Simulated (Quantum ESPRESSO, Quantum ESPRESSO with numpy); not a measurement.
Records of electronic-structure calculations.

```
! title: Band extrema and thermoelectric coefficients of ZnS (3C polytype, cell built by hand)
! method: DFT PBEsol, scalar-relativistic, plane waves, GBRV ultrasoft pseudopotentials
! program: Quantum ESPRESSO 7.5 and Quantum ESPRESSO with numpy post-processing
! settings of one run: cutoff 45 Ry, 8×8×8 k-mesh, fixed occupations, SCF threshold 1.00e-11 Ry
! cost: 6 runs, 83 s in all on 4 MPI ranks of Intel Xeon at 2.70GHz, shared host (the runs of this entry)
! notes: Semilocal functionals usually give gaps that are too small, and light masses that are too light along with them. Without spin–orbit coupling the valence top is threefold; the coupling would split off one band and change the heavy-hole masses. The cell was built by hand with ideal stacking and relaxed free-standing, without a substrate.
! gap: 2.095 eV, direct
! valence-band maximum: Γ
! conduction-band minimum: Γ
! electron masses (mₑ): 0.167, 0.167, 0.167
! hole masses along [100], from the top branch down (mₑ): 0.658, 0.658, 0.182
! hole masses along [111], from the top branch down (mₑ): 1.42, 1.42, 0.14
! Seebeck coefficient at 300 K, p-type 1e19 cm⁻³ (x, y, z): 404, 404, 404 µV/K
CELL_PARAMETERS angstrom
0.00000 2.67538 2.67538
2.67538 0.00000 2.67538
2.67538 2.67538 0.00000
ATOMIC_POSITIONS crystal
Zn 0.00000 0.00000 0.00000
S 0.75000 0.75000 0.75000
```

[Launcher and loader lines and one remark on files are left out of these logs.]

[Logs are printed without paths, hosts, clocks, repeated set-up lines and the standing remarks that a program may print on its own settings, such as how far it seeks lower states.]

[Hosts, paths, dates, database ids (printed as entryN), source tags and the programs' standing remarks are cut or masked in the printed files.]
